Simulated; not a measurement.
## Phonons of ZnAg in the L10 ordering

The plan: relax ZnAg in the L10 ordering, check its phonons, and, if the lattice is stable, compute its Eliashberg function and ρ(T).

Program: an electronic-structure code. Level of theory: DFT PBE, scalar-relativistic, plane waves, PAW. Results are calculated unless marked as measured.

Report form: the programs' logs are mostly left out.

The structure was built from a prototype and need not be the compound's stable phase.

### Step 1. Set-up

Symmetry: P4/mmm, No. 123, tetragonal system. Conventional cell: a = 2.835 Å, b = 2.835 Å, c = 4.010 Å, α = 90.00°, β = 90.00°, γ = 90.00°. Nearest to Ag lie 4 Ag at 2.84 Å and 8 Zn at 2.84 Å. Nearest to Zn lie 4 Zn at 2.84 Å and 8 Ag at 2.84 Å. Farther neighbours are not listed.

### Step 2. Relaxing cell and atoms

Lattice constant and positions set the bands and the force constants, so the cell is relaxed first.

input.yaml reads:

```yaml
crystal:
  lattice:
    - [2.83519, 0.0, 0.0]
    - [0.0, 2.83519, 0.0]
    - [0.0, 0.0, 4.00961]
  atoms:
    - { symbol: Ag, position: [0.0, 0.0, 0.0] }
    - { symbol: Zn, position: [0.5, 0.5, 0.5] }
kpoints:
  mp_grid: { grid: [10, 10, 8] }
hamiltonian:
  xc: pbe
scf:
  occupations: { method: gaussian, width: 0.1 }
output:
  forces: true
  stress: true
  eigenvalues: true
relax:
  adjacent_minimum: "off"
  f_tol: 0.005
  max_steps: 80
  cell: { stress_tol: 0.05 }
```

Run with:

```console
$ dft run input.yaml --threads 4 --pin off --max-ram 8192MiB --backend cpu --events-out ev --progress --plain --runs-dir out
```

The job ended after 14 s (4 threads of Arm Neoverse V1, shared host; peak memory 0.39 GiB; 50 s of CPU time).

Step by step:

```
step  energy less that of the first step (eV)  largest force component (eV/Å)  pressure (GPa)  volume (Å³)
   1                                   0.0000                          0.0000            0.93        32.23
   2                                  -0.0049                          0.0000           -0.38        32.64
   3                                  -0.0112                          0.0000           -0.71        32.74
   4                                  -0.0335                          0.0000            0.04        32.43
   5                                  -0.0338                          0.0000            0.41        32.22
   6                                  -0.0340                          0.0000           -0.15        32.41
   7                                  -0.0338                          0.0000           -0.03        32.35
   8                                  -0.0341                          0.0000            0.02        32.35
  9*                                  -0.0350                          0.0000            0.05        32.35
  10                                  -0.0350                          0.0000            0.00        32.36
 11*                                  -0.0350                          0.0000            0.00        32.36
```

Relaxation steps marked * repeat the geometry before them on a plane-wave basis chosen anew for their cell, so energy and pressure can jump there. Relaxation step 7 was tried and not accepted.

The run keeps the 16 symmetry operations that it works with, so distortions that break them were not tested.

```
     cell as run  before  after   change
           a (Å)   2.835  3.048   +7.5 %
           b (Å)   2.835  3.048   +7.5 %
           c (Å)   4.010  3.483  -13.1 %
volume (Å³/atom)   16.12  16.18   +0.4 %
```

The relaxed structure:

```xyz
2
Lattice="3.0482 0.0000 0.0000 0.0000 3.0482 0.0000 0.0000 0.0000 3.4827" Properties=species:S:1:pos:R:3 pbc="T T T"
Ag    0.0000    0.0000    0.0000
Zn    1.5241    1.5241    1.7413
```

This step gave:

```yaml
pressure: 0.004160 GPa
volume_per_atom: 16.18 Å³
metallic_on_mesh: yes
gap_on_the_k_mesh: 0 eV
```

The largest force is now zero by symmetry and the largest stress component 0.014 GPa.

### Step 3. Relaxing tightly for phonons

No force is left; the cell is relaxed once more with another smearing and tight thresholds.

input.yaml, the sections that differ from step 2:

```yaml
crystal:
  lattice:
    - [3.0481978602, 0.0, 0.0]
    - [0.0, 3.0481978602, 0.0]
    - [0.0, 0.0, 3.4826631299]
  atoms:
    - { symbol: Ag, position: [0.0, 0.0, 0.0] }
    - { symbol: Zn, position: [0.5, 0.5, 0.5] }
scf:
  occupations: { method: methfessel_paxton, width: 0.2 }
relax:
  adjacent_minimum: "off"
  f_tol: 0.001
  max_steps: 60
  cell: { stress_tol: 0.01 }
# kpoints, hamiltonian, output: as in step 2
```

Elapsed: 4.7 s, on 4 threads; peak memory 0.39 GiB; 17 s of CPU time.

Little changed from the start: no atom moved by 0.005 Å and no cell edge by 0.1 %.

Numbers from this step:

```
pressure : -0.004860 GPa
```

The largest force is now zero by symmetry and the largest stress component 0.0050 GPa, small enough for phonons.

### Step 4. Phonons by linear response: q 2×2×2, k 6×6×4

Before any scattering is computed, the phonons show whether the structure is a minimum.

input.yaml reads:

```yaml
crystal:
  lattice:
    - [3.0468086835, 0.0, 0.0]
    - [0.0, 3.0468086835, 0.0]
    - [0.0, 0.0, 3.4860420532]
  atoms:
    - { symbol: Ag, position: [0.0, 0.0, 0.0] }
    - { symbol: Zn, position: [0.5, 0.5, 0.5] }
kpoints:
  mp_grid: { grid: [6, 6, 4] }
hamiltonian:
  xc: pbe
scf:
  occupations: { method: methfessel_paxton, width: 0.2 }
output:
  eigenvalues: true
phonons:
  method: dfpt
  qmesh: [2, 2, 2]
  temperatures: { t_max: 1000, t_step: 50 }
  qpath:
    path:
      - [[0.0, 0.0, 0.0], [0.0, 0.5, 0.0], [0.5, 0.5, 0.0], [0.0, 0.0, 0.0], [0.0, 0.0, 0.5], [0.0, 0.5, 0.5], [0.5, 0.5, 0.5], [0.0, 0.0, 0.5]]
      - [[0.0, 0.5, 0.0], [0.0, 0.5, 0.5]]
      - [[0.5, 0.5, 0.0], [0.5, 0.5, 0.5]]
    npoints: 10
```

It took 25 s on 4 threads; peak memory 0.47 GiB.

Numbers from this step:

| Item | Value |
| --- | --- |
| share of imaginary modes in the plain interpolation between solved wavevectors | 0.008 |
| highest frequency, solved or plainly interpolated | 173.9 cm⁻¹ |

Solved on the 2×2×2 mesh alone; all other wavevectors are interpolated. Phonon branches along the path, in cm⁻¹:

```
    point  branch 1  branch 2  branch 3  branch 4  branch 5  branch 6
        Γ         0         0         0       131       131       158
  halfway        47        52        82       122       138       145
        X        76        87       107       122       125       138
  halfway        73        80        93       125       144       145
        M        60        60        98       128       155       155
  halfway        52        71       101       118       138       146
        Γ         0         0         0       131       131       158
  halfway        49        49        74       123       123       157
        Z        80        80       106       106       112       150
  halfway        48        71        85       109       151       161
        R       -40        53        89       112       168       174
  halfway        44        81       104       119       153       161
        A        93       118       118       125       125       135
  halfway        42        67       106       119       150       159
        Z        80        80       106       106       112       150
jump to X        76        87       107       122       125       138
  halfway        45        79        83       110       156       160
        R       -40        53        89       112       168       174
jump to M        60        60        98       128       155       155
  halfway        84        84        96       132       146       146
        A        93       118       118       125       125       135
```

Lowest modes at the softest wavevector of the mesh. Modes at q = (0.000, 0.500, 0.500), with each element's share of the kinetic energy (negative means imaginary):

```
mode  frequency (cm⁻¹)  Ag %  Zn %
   1             -39.6    64    36
   2              53.0    49    51
   3              89.2   100     0
   4             111.9     0   100
   5             167.7    36    64
   6             173.9    51    49
```

Displacements in mode 1 (-39.6 cm⁻¹), the largest set to 1, in the home cell:
```
Ag1 0.00 0.00 1.00
Zn2 0.00 0.97 0.00
```

Displacements in mode 3 (89.2 cm⁻¹), the largest set to 1, in the home cell:
```
Ag1 1.00 0.00 0.00
Zn2 0.00 0.00 0.00
```

Among the solved wavevectors the lowest mode, translations apart, is -39.6 cm⁻¹, imaginary.

### Step 5. Phonons: q 2×2×2, k 8×8×6

An imaginary mode on so few k-points may come from the sampling, so the phonons are repeated with another k mesh.

input.yaml, as its differences from that of step 4:

```diff
@@ -9,3 +9,3 @@
 kpoints:
-  mp_grid: { grid: [6, 6, 4] }
+  mp_grid: { grid: [8, 8, 6] }
 hamiltonian:
```

The mesh is denser.

Elapsed: 48 s, on 4 threads; peak memory 0.55 GiB; 3 min of CPU time.

This step gave:

* share of imaginary modes in the plain interpolation between solved wavevectors: 0.0106
* highest frequency, solved or plainly interpolated: 176.0 cm⁻¹

Solved on the 2×2×2 mesh alone; all other wavevectors are interpolated. Phonon branches along the path, in cm⁻¹:

```
    point  branch 1  branch 2  branch 3  branch 4  branch 5  branch 6
        Γ         0         0         0       135       135       158
  halfway        49        50        84       126       142       145
        X        80        85       109       121       129       140
  halfway        71        80        89       124       156       156
        M        61        61        92       128       170       170
  halfway        48        68       103       126       137       155
        Γ         0         0         0       135       135       158
  halfway        48        48        66       125       125       151
        Z        81        81       105       106       106       135
  halfway        43        66        85       110       152       158
        R       -40        55        88       114       170       176
  halfway        30        76       102       118       152       160
        A        78       115       115       122       122       126
  halfway        31        61       105       119       150       156
        Z        81        81       105       106       106       135
jump to X        80        85       109       121       129       140
  halfway        44        80        84       112       158       162
        R       -40        55        88       114       170       176
jump to M        61        61        92       128       170       170
  halfway        79        79        85       127       155       155
        A        78       115       115       122       122       126
```

Lowest modes at the softest wavevector of the mesh. Modes at q = (0.500, 0.000, 0.500), with each element's share of the kinetic energy (negative means imaginary):

```
mode  frequency (cm⁻¹)  Ag %  Zn %
   1             -39.5    63    37
   2              54.8    51    49
   3              88.5   100     0
   4             113.8     0   100
   5             169.9    37    63
   6             176.0    49    51
```

Displacements in mode 1 (-39.5 cm⁻¹), the largest set to 1, in the home cell:
```
Ag1 0.00 0.00 1.00
Zn2 0.98 0.00 0.00
```

Displacements in mode 6 (176.0 cm⁻¹), the largest set to 1, in the home cell:
```
Ag1  0.76  0.00  0.00
Zn2  0.00  0.00 -1.00
```

Phonopy on the run's constants, 19x19x17 mesh, Gaussian sigma 2.0 cm⁻¹. Modes against wavenumber; read off at these points; values in 1/cm⁻¹/cell:

```
wavenumber (cm⁻¹)       Ag       Zn
            -40.0   2.3e-4   1.4e-4
            -30.0  0.00132   7.5e-4
            -20.0  0.00140   8.1e-4
            -10.0   8.9e-4   5.0e-4
              0.0   4.9e-4   2.8e-4
             10.0  0.00220  0.00134
             20.0  0.00705  0.00419
             30.0   0.0114  0.00659
             40.0   0.0122  0.00668
             50.0   0.0153  0.00763
             60.0   0.0271   0.0143
             70.0   0.0300   0.0147
             76.5   0.0352   0.0168
             80.0   0.0309   0.0126
             90.0   0.0487   0.0107
            100.0   0.0215  0.00520
            110.0  0.00546   0.0122
            120.0  0.00746   0.0458
            126.2   0.0101   0.0514
            130.0   0.0115   0.0413
            140.0   0.0114   0.0241
            150.0   0.0245   0.0428
            154.8   0.0357   0.0570
            160.0   0.0237   0.0342
            170.0  0.00616  0.00760
            180.0   4.1e-5   4.4e-5
            190.0        0        0
```

No LO-TO term; unit eigenvectors of the mass-weighted matrix. The modes at Γ (shares of kinetic energy by element, %):

```
mode  frequency (cm⁻¹)  symmetry  Ag %  Zn %
   1               0.0   unnamed    62    38
   2               0.0   unnamed    62    38
   3               0.0   unnamed    62    38
   4             135.0        Eu    38    62
   5             135.0        Eu    38    62
   6             158.3       A2u    38    62
```

Displacements in mode 5 (135.0 cm⁻¹), the largest set to 1:
```
Ag1 -0.61  0.00  0.00
Zn2  1.00  0.00  0.00
```

Displacements in mode 6 (158.3 cm⁻¹), the largest set to 1:
```
Ag1  0.00  0.00 -0.61
Zn2  0.00  0.00  1.00
```

Among the solved wavevectors the lowest mode, translations apart, is -39.5 cm⁻¹, imaginary.

### Step 6. Lattice stability: Fermi–Dirac smearing of 0.3 eV

The phonons are repeated on the same meshes with a wide Fermi–Dirac smearing, to see whether the soft mode comes from sharp features of the Fermi surface.

input.yaml, as its differences from that of step 5:

```diff
@@ -13,3 +13,3 @@
 scf:
-  occupations: { method: methfessel_paxton, width: 0.2 }
+  occupations: { method: fermi_dirac, width: 0.3 }
 output:
```

It took 50 s on 4 threads; peak memory 0.56 GiB.

This step gave:

| Quantity | Value |
| --- | --- |
| share of imaginary modes in the plain interpolation between solved wavevectors | 0.0111 |
| highest frequency, solved or plainly interpolated | 175.6 cm⁻¹ |

Solved on the 2×2×2 mesh alone; all other wavevectors are interpolated. Phonon branches along the path, in cm⁻¹:

```
    point  branch 1  branch 2  branch 3  branch 4  branch 5  branch 6
        Γ         0         0         0       133       133       157
  halfway        48        51        83       124       139       144
        X        78        84       109       123       128       137
  halfway        69        80        88       126       152       152
        M        60        60        92       128       166       166
  halfway        48        69       101       123       137       152
        Γ         0         0         0       133       133       157
  halfway        49        49        69       124       124       152
        Z        80        80       106       106       106       141
  halfway        43        68        84       110       151       160
        R       -41        55        88       113       169       176
  halfway        32        78       102       118       153       161
        A        82       115       115       123       123       130
  halfway        33        63       105       119       150       158
        Z        80        80       106       106       106       141
jump to X        78        84       109       123       128       137
  halfway        42        81        83       111       157       162
        R       -41        55        88       113       169       176
jump to M        60        60        92       128       166       166
  halfway        80        80        87       129       153       153
        A        82       115       115       123       123       130
```

Lowest modes at the softest wavevector of the mesh. Modes at q = (0.000, 0.500, 0.500), with each element's share of the kinetic energy (negative means imaginary):

```
mode  frequency (cm⁻¹)  Ag %  Zn %
   1             -41.3    63    37
   2              55.2    52    48
   3              87.6   100     0
   4             113.4     0   100
   5             169.1    37    63
   6             175.6    48    52
```

Among the solved wavevectors the lowest mode, translations apart, is -41.3 cm⁻¹, imaginary.

### Step 7. Results

| Quantity | Value |
| --- | --- |
| phonon run of the rows without a label of their own | PBE, q 2×2×2, k 8×8×6 |
| softest mode on the q mesh | -39.5 cm⁻¹ at q = (0.5, 0, 0.5) |
| highest frequency, solved or plainly interpolated | 176 cm⁻¹ |

The lattice is dynamically unstable at this level: a mode at q = (0.5, 0, 0.5) is imaginary, 39.5i cm⁻¹, so no harmonic coupling constant or resistivity is defined for this structure. These meshes are coarse, and single modes of a metal can move by tens of cm⁻¹ with the k mesh. The mode is weak and these meshes are coarse, so a denser k mesh or another smearing could remove it. The structure was built by hand as an ordered model, and its stability against other phases was not tested.

[Logs are printed without paths, hosts, clocks, repeated set-up lines and the standing remarks that a program may print on its own settings, such as how far it seeks lower states.]

[Hosts, paths, dates, database ids (printed as entryN), source tags and the programs' standing remarks are cut or masked in the printed files.]
